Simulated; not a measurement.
## Scatterers in a linear Na chain

Wanted: T(E), conductance and thermopower of the chain with each of a few defects.

Method: DFT PBE, plane waves, PAW; relaxation of a chain's period, in the first sound run; inputs show where later runs differ.

## Step 1: Set-up

The cell holds 1 atom: 1 Na. Its edges and angles: a = 7.500 Å, b = 7.500 Å, c = 3.088 Å, α = 90.0°, β = 90.0°, γ = 90.0°. Vacuum lies along a and b. The structure's axis is c.

## Step 2: The relaxed wire

Band widths follow the bond lengths, so the chain is relaxed first. The atoms and the third cell vector are free; the box across stays fixed as vacuum. Moments are seeded so that a magnetic state can form if it lies lower. A Fermi-Dirac smearing is set since the result may be a metal. The pressure printed is a third of the stress's trace over the whole box, vacuum included; only the stress along the axis is relaxed.

input.yaml

```yaml
crystal:
  lattice:
    - [7.5, 0.0, 0.0]
    - [0.0, 7.5, 0.0]
    - [0.0, 0.0, 3.0876]
  atoms:
    - { symbol: Na, position: [0.5, 0.5, 0.0], spin: 0.5 }
magnetization:
  spin_polarized: true
kpoints:
  mp_grid: { grid: [1, 1, 26] }
scf:
  occupations: { method: fermi_dirac, width: 0.05 }
hamiltonian:
  xc: pbe
relax:
  cell: { fix: [a, b, alpha, beta, gamma] }
  max_steps: 60
```

Command:

```console
$ dft run input.yaml --threads 4 --pin off --max-ram 8192MiB --backend cpu --events-out ev --progress --plain --runs-dir out
```

Numbers of over 12 decimals in the logs are rounded to 6 here.

The program printed:

```text
Engine: dft, x86_64-unknown-linux-gnu
Pseudopotentials: kind: paw
Pseudopotential: Na, paw, valence charge 9, recommended cutoff 420 eV (normal), Na.paw
Functional definition: PBE
  parameter kappa = 0.804
  parameter beta = 0.066725
  exchange = pbe_x(kappa = kappa, mu = beta*pi^2/3)
  correlation = pbe_c(beta = beta)
Crystal: 1 atoms, lattice volume = 173.678 Å³
Basis set: ecut = 420 eV, 3395 PW (Γ), exchange–correlation on 108×108×48 points (8 copies of the dense FFT grid, shifted against one another)
Bands: 9, of which v1, the nominal top of the filled ones, is band 5 counted from 1 (4 counted from 0)
Symmetry: 16 space group operations
Space group: P4/mmm (ITA 123), of the structure as read, at distance tolerance 5.6e-5 Å
Magnetic group: BNS 123.339 (UNI 999), of the structure as read, at distance tolerance 5.6e-5 Å
k-points: 14 of 26
Non-local potential: Na, projectors of the file, l = 0: 3, l = 1: 2, l = 2: 1
PAW form: soft (Blöchl's): semilocal exchange-correlation on the pseudo side does not see the compensation charge
PAW one-centre angular grid: Na, 110 points (default); XC on 64 Gauss nodes
Initial density: superposition of atomic densities (neutral atoms: chi_scale 0, normalization atom)
Starting moments: Σ|m| = 0.5 μB on 1 of 1 site
Initial wavefunctions: pseudopotential atomic-orbital guess
Functional: x = pbe(κ = 0.804, μ = 0.219515), c = pbe(β = 0.066725)
iter 1 solved again at ethr=1.01e-4 eV; its pass at ethr=3.10e-3 eV (dr2=9.09e-3 eV) is discarded
SCF iter   1: F=—  HF=-1485.818324 eV  |F-HF|=—  |Δ(HF+E_count)|=         —  Δρ=1.68e-2 (↑1.68e-2 ↓1.58e-2)  dr2=9.38e-3  dr2_m=4.23e-1  M=0.015 μB ∫|m|=0.032 μB  β_m=0.30  ethr=1.01e-4  ⟨swp⟩=1.1  Hψ=2021  notcnv=0
preconditioner: auto → none  [insulator: Δε(μ)=0.205 eV  Ē_g=4.126 eV  σ=0.050 eV  W_gap=0.77  n_scr=8 (ndim 8)  ℏωp=2.8 eV  f_vac=0.529  D(μ)=0.36/eV (n_scr^D=0)  ε∞_Penn≈1.5]
SCF iter   2: F=—  HF=-1485.868449 eV  |F-HF|=—  |Δ(HF+E_count)|=   5.01e-2  Δρ=1.18e-2 (↑1.18e-2 ↓1.14e-2)  dr2=4.63e-3  dr2_m=2.14e-1  M=0.011 μB ∫|m|=0.023 μB  β_m=0.30  ethr=1.01e-4  ⟨swp⟩=2.5  Hψ=379  notcnv=0
SCF iter   3: F=—  HF=-1485.895740 eV  |F-HF|=—  |Δ(HF+E_count)|=   2.73e-2  Δρ=8.40e-3 (↑8.12e-3 ↓8.40e-3)  dr2=1.22e-4  dr2_m=1.09e-1  M=0.007 μB ∫|m|=0.017 μB  β_m=0.30  ethr=5.15e-5  ⟨swp⟩=2.0  Hψ=433  notcnv=0
SCF iter   4: F=—  HF=-1485.907960 eV  |F-HF|=—  |Δ(HF+E_count)|=   1.22e-2  Δρ=5.91e-3 (↑5.87e-3 ↓5.91e-3)  dr2=7.17e-6  dr2_m=5.52e-2  M=0.005 μB ∫|m|=0.012 μB  β_m=0.30  ethr=1.36e-6  ⟨swp⟩=2.0  Hψ=366  notcnv=0
SCF iter   5: F=—  HF=-1485.914122 eV  |F-HF|=—  |Δ(HF+E_count)|=   6.16e-3  Δρ=4.20e-3 (↑4.20e-3 ↓4.19e-3)  dr2=1.98e-6  dr2_m=2.80e-2  M=0.004 μB ∫|m|=0.009 μB  β_m=0.30  ethr=7.96e-8  ⟨swp⟩=2.0  Hψ=381  notcnv=0
SCF iter   6: F=—  HF=-1485.917242 eV  |F-HF|=—  |Δ(HF+E_count)|=   3.12e-3  Δρ=2.99e-3 (↑2.99e-3 ↓2.99e-3)  dr2=1.74e-8  dr2_m=1.43e-2  M=0.003 μB ∫|m|=0.007 μB  β_m=0.30  ethr=2.20e-8  ⟨swp⟩=2.2  Hψ=386  notcnv=0
Mixer restart at iter 6: flushing history
spin-set hold released at iteration 6 (site moments contracting): the magnetisation degrees of freedom join the quasi-Newton model from the next iteration; the mixer history was flushed
SCF iter   7: F=—  HF=-1485.918821 eV  |F-HF|=—  |Δ(HF+E_count)|=   1.58e-3  Δρ=2.14e-3 (↑2.14e-3 ↓2.14e-3)  dr2=7.90e-9  dr2_m=7.26e-3  M=0.002 μB ∫|m|=0.005 μB  β_m=0.65  ethr=1.93e-10  ⟨swp⟩=3.0  Hψ=507  notcnv=0
SCF iter   8: F=—  HF=-1485.920456 eV  |F-HF|=—  |Δ(HF+E_count)|=   1.63e-3  Δρ=2.37e-5 (↑2.37e-5 ↓2.34e-5)  dr2=2.80e-9  dr2_m=8.82e-7  M=0.000 μB ∫|m|=0.000 μB  β_m=0.82  ethr=8.77e-11  ⟨swp⟩=4.7  Hψ=636  notcnv=0
SCF iter   9: F=—  HF=-1485.920457 eV  |F-HF|=—  |Δ(HF+E_count)|=   9.65e-7  Δρ=5.74e-6 (↑5.32e-6 ↓5.74e-6)  dr2=6.57e-10  dr2_m=4.84e-8  M=0.000 μB ∫|m|=0.000 μB  β_m=0.91  ethr=3.12e-11  ⟨swp⟩=3.6  Hψ=636  notcnv=0
SCF iter  10: F=—  HF=-1485.920457 eV  |F-HF|=—  |Δ(HF+E_count)|=   1.40e-7  Δρ=7.38e-7 (↑7.38e-7 ↓6.18e-7)  dr2=1.12e-9  dr2_m=1.64e-10  M=0.000 μB ∫|m|=0.000 μB  β_m=0.77  ethr=7.30e-12  ⟨swp⟩=3.5  Hψ=632  notcnv=0
SCF iter  11: F=—  HF=-1485.920457 eV  |F-HF|=—  |Δ(HF+E_count)|=  4.65e-10  Δρ=2.40e-7 (↑2.31e-7 ↓2.40e-7)  dr2=4.01e-12  dr2_m=8.63e-11  M=0.000 μB ∫|m|=0.000 μB  β_m=0.88  ethr=7.30e-12  ⟨swp⟩=3.0  Hψ=591  notcnv=0
SCF iter  12: F=-1485.920457 eV  HF=-1485.920457 eV  |F-HF|=2.27e-11  |Δ(HF+E_count)|=   1.72e-9  Δρ=2.16e-8 (↑2.07e-8 ↓2.16e-8)  dr2=8.76e-15  dr2_m=7.07e-13  M=0.000 μB ∫|m|=0.000 μB  ethr=1.00e-12  ⟨swp⟩=2.5  Hψ=506  notcnv=0
WARN: the starting moments were not kept: the SCF closed with an absolute magnetisation of 1.1e-6 μB, where they sum to 0.5 μB in size (1 site). That is at most 0.1 of that sum. Measured as dr2_m measures the in/out step, that magnetisation stands 1.2e-13 eV from none, at or under the dr2_threshold of 1.0e-7 eV: it is no larger than a step whose dr2_m would equal this threshold. The system may hold no moment; this SC [...]
SCF 1 converged in 12 iterations: F = -1485.920457 eV  dr2 = 8.76e-15
  greatest PAW one-centre occupation: 0.999 electrons in one spin orbital (limit 2), on the Na atom at site 0 (counted from 0), in its partial waves of l = 0
relax step   1: F+E_penalty+E_count = -1485.92045711 eV  Δ(F+E_penalty+E_count) = +0.000e0 eV  max|allowed force component| = 0.000e0 eV/Å  Δτ_max = 0.0000 Å  P = -0.059 GPa  Ω = 173.678 Å³  fix = [a, b, alpha, beta, gamma]  reactions: a -0.377, b -0.377 GPa  (12 SCF iters, dr2 threshold 1.00e-7 eV, accepted)
Crystal: 1 atoms, lattice volume = 175.344 Å³
Basis set: ecut = 420 eV, 3435 PW (Γ), exchange–correlation on 108×108×48 points (8 copies of the dense FFT grid, shifted against one another)
Initial density: handed on by an earlier stage of this run
Starting moments: Σ|m| = 0.5 μB on 1 of 1 site; this step starts from the density that it was given
Initial wavefunctions: those handed on with the density
iter 1 solved again at ethr=8.76e-8 eV; its pass at ethr=3.10e-3 eV (dr2=7.88e-6 eV) is discarded
SCF iter   1: F=—  HF=-1485.926026 eV  |F-HF|=—  |Δ(HF+E_count)|=         —  Δρ=1.51e-4 (↑1.51e-4 ↓1.38e-4)  dr2=5.59e-6  dr2_m=3.31e-5  M=-0.000 μB ∫|m|=0.001 μB  β_m=0.30  ethr=8.76e-8  ⟨swp⟩=3.2  Hψ=2247  notcnv=0
preconditioner: auto → none  [insulator: Δε(μ)=0.297 eV  Ē_g=4.081 eV  σ=0.050 eV  W_gap=0.90  n_scr=8 (ndim 8)  ℏωp=2.8 eV  f_vac=0.553  D(μ)=0.28/eV (n_scr^D=0)  ε∞_Penn≈1.5]
[...]
preconditioner: auto → none  [insulator: Δε(μ)=0.256 eV  Ē_g=3.830 eV  σ=0.050 eV  W_gap=0.86  n_scr=8 (ndim 8)  ℏωp=2.7 eV  f_vac=0.540  D(μ)=0.41/eV (n_scr^D=0)  ε∞_Penn≈1.5]
SCF iter   2: F=—  HF=-1485.939564 eV  |F-HF|=—  |Δ(HF+E_count)|=   9.26e-4  Δρ=7.61e-5 (↑7.61e-5 ↓7.61e-5)  dr2=1.10e-5  dr2_m=7.19e-13  M=-0.000 μB ∫|m|=0.000 μB  β_m=0.34  ethr=2.02e-6  ⟨swp⟩=1.9  Hψ=358  notcnv=0
SCF iter   3: F=—  HF=-1485.942368 eV  |F-HF|=—  |Δ(HF+E_count)|=   2.80e-3  Δρ=4.71e-5 (↑4.71e-5 ↓4.71e-5)  dr2=1.10e-5  dr2_m=3.80e-13  M=-0.000 μB ∫|m|=0.000 μB  β_m=0.49  ethr=1.22e-7  ⟨swp⟩=2.4  Hψ=372  notcnv=0
SCF iter   4: F=—  HF=-1485.945036 eV  |F-HF|=—  |Δ(HF+E_count)|=   2.67e-3  Δρ=2.67e-5 (↑2.67e-5 ↓2.66e-5)  dr2=1.48e-5  dr2_m=1.51e-13  M=-0.000 μB ∫|m|=0.000 μB  β_m=0.75  ethr=1.22e-7  ⟨swp⟩=2.3  Hψ=368  notcnv=0
SCF iter   5: F=—  HF=-1485.946834 eV  |F-HF|=—  |Δ(HF+E_count)|=   1.80e-3  Δρ=1.03e-5 (↑1.03e-5 ↓1.03e-5)  dr2=5.86e-6  dr2_m=4.12e-14  M=-0.000 μB ∫|m|=0.000 μB  β_m=0.87  ethr=1.22e-7  ⟨swp⟩=2.1  Hψ=364  notcnv=0
SCF iter   6: F=—  HF=-1485.947088 eV  |F-HF|=—  |Δ(HF+E_count)|=   2.54e-4  Δρ=4.49e-6 (↑4.49e-6 ↓4.49e-6)  dr2=1.44e-6  dr2_m=5.92e-15  M=-0.000 μB ∫|m|=0.000 μB  β_m=0.82  ethr=6.51e-8  ⟨swp⟩=1.9  Hψ=332  notcnv=0
SCF iter   7: F=—  HF=-1485.947092 eV  |F-HF|=—  |Δ(HF+E_count)|=   4.57e-6  Δρ=2.52e-6 (↑2.52e-6 ↓2.52e-6)  dr2=4.35e-7  dr2_m=3.64e-15  M=-0.000 μB ∫|m|=0.000 μB  β_m=0.91  ethr=1.60e-8  ⟨swp⟩=1.6  Hψ=270  notcnv=0
SCF iter   8: F=—  HF=-1485.947093 eV  |F-HF|=—  |Δ(HF+E_count)|=   7.51e-7  Δρ=9.20e-7 (↑9.20e-7 ↓9.19e-7)  dr2=4.26e-8  dr2_m=4.21e-16  M=-0.000 μB ∫|m|=0.000 μB  β_m=0.95  ethr=4.83e-9  ⟨swp⟩=1.6  Hψ=270  notcnv=0
SCF iter   9: F=—  HF=-1485.947093 eV  |F-HF|=—  |Δ(HF+E_count)|=   1.32e-7  Δρ=2.81e-7 (↑2.80e-7 ↓2.81e-7)  dr2=5.84e-9  dr2_m=5.63e-15  M=0.000 μB ∫|m|=0.000 μB  β_m=0.98  ethr=4.74e-10  ⟨swp⟩=1.7  Hψ=271  notcnv=0
SCF iter  10: F=—  HF=-1485.947093 eV  |F-HF|=—  |Δ(HF+E_count)|=   2.84e-8  Δρ=1.68e-7 (↑1.68e-7 ↓1.68e-7)  dr2=2.05e-9  dr2_m=3.72e-15  M=-0.000 μB ∫|m|=0.000 μB  β_m=0.99  ethr=6.49e-11  ⟨swp⟩=1.6  Hψ=270  notcnv=0
SCF iter  11: F=—  HF=-1485.947093 eV  |F-HF|=—  |Δ(HF+E_count)|=   2.91e-9  Δρ=1.37e-8 (↑1.37e-8 ↓1.37e-8)  dr2=1.57e-11  dr2_m=1.59e-17  M=-0.000 μB ∫|m|=0.000 μB  β_m=0.93  ethr=2.27e-11  ⟨swp⟩=1.6  Hψ=270  notcnv=0
SCF iter  12: F=—  HF=-1485.947181 eV  |F-HF|=—  |Δ(HF+E_count)|=   8.81e-5  Δρ=3.36e-7 (↑3.36e-7 ↓3.36e-7)  dr2=3.70e-9  dr2_m=9.58e-19  M=-0.000 μB ∫|m|=0.000 μB  β_m=0.93  ethr=1.00e-12  ⟨swp⟩=6.8  Hψ=917  notcnv=0
SCF iter  13: F=—  HF=-1485.947181 eV  |F-HF|=—  |Δ(HF+E_count)|=  7.96e-10  Δρ=3.34e-7 (↑3.34e-7 ↓3.34e-7)  dr2=3.69e-9  dr2_m=1.70e-18  M=-0.000 μB ∫|m|=0.000 μB  β_m=0.60  ethr=1.00e-12  ⟨swp⟩=1.5  Hψ=266  notcnv=0
SCF iter  14: F=—  HF=-1485.947181 eV  |F-HF|=—  |Δ(HF+E_count)|=   4.47e-9  Δρ=3.28e-7 (↑3.28e-7 ↓3.28e-7)  dr2=3.57e-9  dr2_m=9.21e-17  M=-0.000 μB ∫|m|=0.000 μB  β_m=0.39  ethr=1.00e-12  ⟨swp⟩=1.6  Hψ=270  notcnv=0
SCF iter  15: F=—  HF=-1485.947181 eV  |F-HF|=—  |Δ(HF+E_count)|=   5.61e-9  Δρ=3.37e-7 (↑3.37e-7 ↓3.37e-7)  dr2=3.78e-9  dr2_m=6.23e-17  M=-0.000 μB ∫|m|=0.000 μB  β_m=0.20  ethr=1.00e-12  ⟨swp⟩=1.6  Hψ=270  notcnv=0
SCF iter  16: F=—  HF=-1485.947181 eV  |F-HF|=—  |Δ(HF+E_count)|=   5.79e-8  Δρ=2.15e-7 (↑2.15e-7 ↓2.15e-7)  dr2=1.53e-9  dr2_m=3.63e-15  M=0.000 μB ∫|m|=0.000 μB  β_m=0.23  ethr=1.00e-12  ⟨swp⟩=2.3  Hψ=288  notcnv=0
SCF iter  17: F=—  HF=-1485.947181 eV  |F-HF|=—  |Δ(HF+E_count)|=   1.27e-8  Δρ=1.75e-7 (↑1.75e-7 ↓1.75e-7)  dr2=1.00e-9  dr2_m=4.58e-15  M=0.000 μB ∫|m|=0.000 μB  β_m=0.34  ethr=1.00e-12  ⟨swp⟩=1.9  Hψ=276  notcnv=0
SCF iter  18: F=—  HF=-1485.947181 eV  |F-HF|=—  |Δ(HF+E_count)|=   1.82e-8  Δρ=9.66e-8 (↑9.66e-8 ↓9.64e-8)  dr2=2.99e-10  dr2_m=4.88e-15  M=0.000 μB ∫|m|=0.000 μB  β_m=0.67  ethr=1.00e-12  ⟨swp⟩=2.0  Hψ=280  notcnv=0
SCF iter  19: F=-1485.947181 eV  HF=-1485.947181 eV  |F-HF|=1.47e-10  |Δ(HF+E_count)|=   7.95e-9  Δρ=9.39e-9 (↑9.39e-9 ↓9.26e-9)  dr2=1.56e-12  dr2_m=1.28e-15  M=0.000 μB ∫|m|=0.000 μB  ethr=1.00e-12  ⟨swp⟩=3.4  Hψ=910  notcnv=0
the starting moments were not kept: the SCF closed with an absolute magnetisation of 1.8e-8 μB, where they sum to 0.5 μB in size (1 site). That is at most 0.1 of that sum. Measured as dr2_m measures the in/out step, that magnetisation stands 2.3e-17 eV from none, at or under the dr2_threshold of 1.0e-11 eV: it is no larger than a step whose dr2_m would equal this threshold.
The SCF converged. Along the directions that its mixing steps explored, a Ritz value of the dielectric operator 1 − χ₀K read negative at each of the last 4 readings (its real part and the size of its imaginary part sum to between -16 and -0.067).
SCF 6 converged in 19 iterations: F = -1485.947181 eV  dr2 = 1.56e-12
relax step   6: F+E_penalty+E_count = -1485.94718147 eV  Δ(F+E_penalty+E_count) = -2.376e-4 eV  max|allowed force component| = 0.000e0 eV/Å  Δτ_max = 0.0000 Å  P = -0.236 GPa  Ω = 189.541 Å³  fix = [a, b, alpha, beta, gamma]  reactions: a -0.359, b -0.359 GPa  stress off target by 1.18e-2 GPa on what of the cell is left free  SCF on the basis re-selected at this cell (its energy is not comparable with the rows above)  (19 SCF iters)
basis re-selected at this cell: Δ(F+E_penalty+E_count) = -2.376e-4 eV, ΔP = +0.004 GPa vs the last step (what re-selecting the basis moved, of the pressure what is left beyond the Pulay correction that the steps carried, after the strain that the cell walked since its last selection, with what the two solves' SCF thresholds leave and, on support functions, any second-order correction that the steps lacked; it is no measure of the basis error at this ecutwfc). This SCF's stress stands 1.18e-2 GPa from its target on what of the cell is left free (relax.cell.stress_tol is 5.00e-2 GPa) and its largest allowed force component is 0.00e0 eV/Å (relax.f_tol is 1.00e-2 eV/Å): [rest of the remark cut]
SCF converged after 19 iterations
Magnetization: 0.0000 μB (4.5000 up, 4.5000 down)
Absolute magnetization: 0.0000 μB (∫|ρ↑−ρ↓|, with the PAW one-centre terms)
Spin contamination: 0.0000 ħ² per cell (⟨S²⟩ above its minimum at these occupations)
Per-site moments (μB) at R_I (Å): [(1.5060207050284098e-9, 1.389965)]
Free energy (F): -1485.947181 eV
Harris-Foulkes:  -1485.947181 eV  (|F-HF|=1.47e-10)
Internal energy: -1485.943128 eV  (E = F + TS)
E sigma→0 (E₀):  -1485.945155 eV
Entropy (-TS):   -0.004054 eV (-4.054 meV/atom)
Fermi energy:    -2.214250 eV
--- Per-component energies (eV) ---
  E_band       = -279.715643
  E_kinetic    = 119.350082
  E_local      = -1979.769391  (includes V_loc(G=0)·N_el)
  E_nonlocal   = 115.023983
  E_hartree    = 776.922704
  E_xc         = -37.435591
  E_vxc        = -48.057184  (∫ρ·V_xc dr)
  E_paw        = -263.225140  (= ΣΔE_a)
  E_vpaw       = -40.108540  (= ΣTr[D̂ρ^β])
  E_aug_tail   = -0.000032  (compensation charges beyond the density's cutoff)
  E_ewald      = -216.809743
  E_smearing   = -0.004054  (= −TS)
  E_closure    = -0.000000  (closes the sum)
  Σ components = -1485.947181   (vs F -1485.947181, Δ=0.00e0)
--- Forces (eV/Å), atoms counted from 1 ---
  atom   1  Na    -0.00000000    -0.00000000    -0.00000000
  max |Σ_I F_I| component: 3.79e-29 eV/Å
--- Stress (GPa, compression-positive) ---
       -0.359217       0.000000      -0.000000
        0.000000      -0.359217       0.000000
       -0.000000       0.000000       0.011793
  P = ⅓ Tr σ = -0.2355 GPa (-2.355 kbar)
--- Relaxed structure (5 steps of the walk, 5 accepted, 1 SCFs on fresh bases) ---
  F+E_penalty+E_count = -1485.94718147 eV   max|allowed force component| = 0.000e0 eV/Å   (the final SCF, on the basis selected at the relaxed cell)
  cell:  # Å, volume = 189.5407 Å³
    - [7.5, 0.0, 0.0]
    - [0.0, 7.5, 0.0]
    - [0.0, 0.0, 3.369613]
  atoms:
    - { symbol: Na, position: [0.5, 0.5, 0.0] }
```

It took 6.3 s on 4 threads of AMD EPYC 7R13 (Zen 3), shared host; peak memory 0.46 GiB; 22 s of CPU time.

The steps of the relaxation:

```csv
step,energy less that of the first step (eV),largest force component (eV/Å),pressure (GPa),volume (Å³)
1,0.0000,0.0000,-0.06,173.68
2,-0.0056,0.0000,-0.08,175.34
3,-0.0233,0.0000,-0.18,183.81
4,-0.0264,0.0000,-0.23,188.57
5,-0.0265,0.0000,-0.24,189.54
6*,-0.0267,0.0000,-0.24,189.54
```

Relaxation steps marked * repeat the geometry before them on a plane-wave basis chosen anew for their cell, so energy and pressure can jump there.

| cell as run | before | after | change |
| --- | --- | --- | --- |
| c (Å) | 3.088 | 3.370 | +9.1 % |

The relaxed structure:

```xyz
1
Lattice="7.5000 0.0000 0.0000 0.0000 7.5000 0.0000 0.0000 0.0000 3.3696" Properties=species:S:1:pos:R:3
Na    3.7500    3.7500    0.0000
```

This step gave:

```yaml
energy_at_zero_smearing: -1485.9452 eV
cell_length_along_the_wire: 3.370 Å
```

The cell's length comes to 3.370 Å with no moment.

## Step 3: The perfect wire

This step: DFT PBE, plane waves, PAW; channels and complex bands of a perfect chain.

At the relaxed period the Bloch states of the perfect chain are found at each energy: those that move forward count the open channels, and those that decay describe how a disturbance dies away inside the wire itself. An energy step of 0.035 eV is under the 0.039 eV that the program asks for its thermal average at 300 K.

input.yaml

```yaml
crystal:
  lattice:
    - [7.5, 0.0, 0.0]
    - [0.0, 7.5, 0.0]
    - [0.0, 0.0, 3.3696131931]
  atoms:
    - { symbol: Na, position: [0.5, 0.5, 0.0] }
kpoints:
  mp_grid: { grid: [1, 1, 24] }
scf:
  occupations: { method: fermi_dirac, width: 0.05 }
hamiltonian:
  xc: pbe
output:
  transmission:
    e_range: [-2, 2]
    de: 0.035
    kmesh: [1, 1]
    reduced_basis: true
    leads: [[0, 0]]
```

The program printed:

```text
[...]
Crystal: 1 atoms, lattice volume = 189.541 Å³
Basis set: ecut = 420 eV, 3715 PW (Γ)
Bands: 9, of which v1, the nominal top of the filled ones, is band 5 counted from 1 (4 counted from 0)
Symmetry: 16 space group operations
[...]
k-points: 13 of 24
[...]
SCF iter   1: F=—  HF=-1485.946001 eV  |F-HF|=—  |Δ(HF+E_count)|=         —  Δρ=9.29e-4  dr2=1.41e-2  ethr=1.77e-3  ⟨swp⟩=5.4  Hψ=729  notcnv=0
[...]
SCF iter   6: F=-1485.946400 eV  HF=-1485.946400 eV  |F-HF|=5.25e-8  |Δ(HF+E_count)|=   1.08e-6  Δρ=2.23e-6  dr2=1.00e-8  ethr=1.11e-9  ⟨swp⟩=4.8  Hψ=487  notcnv=0
SCF 1 converged in 6 iterations: F = -1485.946400 eV  dr2 = 1.00e-8
[...]
transmission: 5 of 30 steps passed
transmission: 10 of 30 steps passed
[...]
transmission: 30 of 30 steps passed
SCF converged after 6 iterations
Free energy (F): -1485.946400 eV
[...]
Internal energy: -1485.940162 eV  (E = F + TS)
E sigma→0 (E₀):  -1485.943281 eV
Entropy (-TS):   -0.006237 eV (-6.237 meV/atom)
Fermi energy:    -2.218510 eV
[...]
--- Band table (eV; the first three rows and the last of 13) ---
[...]
--- Transmission ---
  basis      : 497 plane waves across, 5 finite elements along
  points     : 1, standing for a mesh of 1 x 1
  filling    : by the input's occupations and mesh, since the crystals that have channels conduct as metals do. If one of these is a semiconductor, that mesh has misplaced its level
  energies   : 115 from -2.000000 to 1.990000 eV about the Fermi level, 0.035000 eV apart; the leads are filled to 0.000000 eV, and channels, transmission and decay are at -0.005000 eV
  crystal 0  : Na1, at the sites [0, 0], period 3.3696 Å: whole cells are its period
    offset         : up to 0.0000 Å between an atom of the period and one for which it stands
    filled         : 0.1 meV over the level at which it is neutral
    channels       : 1.000000e0 a spin
    conductance    : 1.3774e14 S/m² at 300 K; may be off by some 0.0 % by where its bands' edges are placed, 0.0 % from the distance to neutral
```

Wall time 7.5 s (4 threads); peak memory 0.46 GiB.

Numbers from this step:

```yaml
energy_at_zero_smearing: -1485.9433 eV
channels_at_the_energy_nearest_the_fermi_level_one_spin: 1
conductance_of_the_lead_as_this_run_defines_it: 1.0000 G₀
band_gap: 0 eV
```

The open channels of the lead, one spin by energy, zero at the Fermi level:

```csv
energy (eV),"open channels of the lead, one spin"
-0.915,0
-0.810,1
-0.705,1
-0.600,1
-0.495,1
-0.390,1
-0.285,1
-0.215,1
-0.110,1
-0.005,1
0.100,1
0.205,1
0.310,1
0.415,1
0.485,1
0.590,1
0.695,1
0.800,1
0.905,1
1.010,1
1.115,1
1.185,1
1.290,1
1.395,1
1.500,1
1.605,1
1.710,1
1.815,1
1.885,1
```

The slowest values at each energy, most degenerate partners merged, listed up to 1.5 1/Å. The Im kz of the slowest decaying states by energy, zero at the Fermi level:

```csv
energy (eV),decay 1 (Å⁻¹),decay 2 (Å⁻¹),decay 3 (Å⁻¹),decay 4 (Å⁻¹)
-2.000,0.541,1.08,1.11,1.19
-1.790,0.490,1.05,1.09,1.16
-1.615,0.443,1.03,1.07,1.14
-1.405,0.379,1.00,1.04,1.12
-1.195,0.300,0.971,1.02,1.09
-0.985,0.192,0.941,0.992,1.07
-0.810,0.915,0.970,1.05,1.27
-0.600,0.883,0.943,1.02,1.25
-0.390,0.849,0.915,0.993,1.23
-0.215,0.820,0.891,0.969,1.21
-0.005,0.784,0.861,0.941,1.19
0.205,0.747,0.830,0.911,1.16
0.415,0.707,0.798,0.880,1.14
0.590,0.672,0.770,0.853,1.12
0.800,0.628,0.735,0.821,1.09
1.010,0.580,0.698,0.786,1.07
1.185,0.537,0.665,0.756,1.05
1.395,0.480,0.624,0.719,1.02
1.605,0.416,0.579,0.680,0.992
1.815,0.340,0.531,0.638,0.964
```

By hand: the program gives 1.3774 × 10^14 S/m² over the cell's cross-section of 56.25 Å² = 5.625 × 10^-19 m², so one cell conducts 7.748 × 10^-5 S. Divided by G0 = 2e²/h = 7.748 × 10^-5 S this is 1.000 G0, a resistance of 12.9 kΩ.

At the computed energy nearest the Fermi level there are 1 channel a spin, and the thermal average gives 1.000 G₀.

(Part 1 of 4 ends here.)

[Logs are printed without paths, hosts, clocks, repeated set-up lines and the standing remarks that a program may print on its own settings, such as how far it seeks lower states.]

[Hosts, paths, dates, database ids (printed as entryN), source tags and the programs' standing remarks are cut or masked in the printed files.]
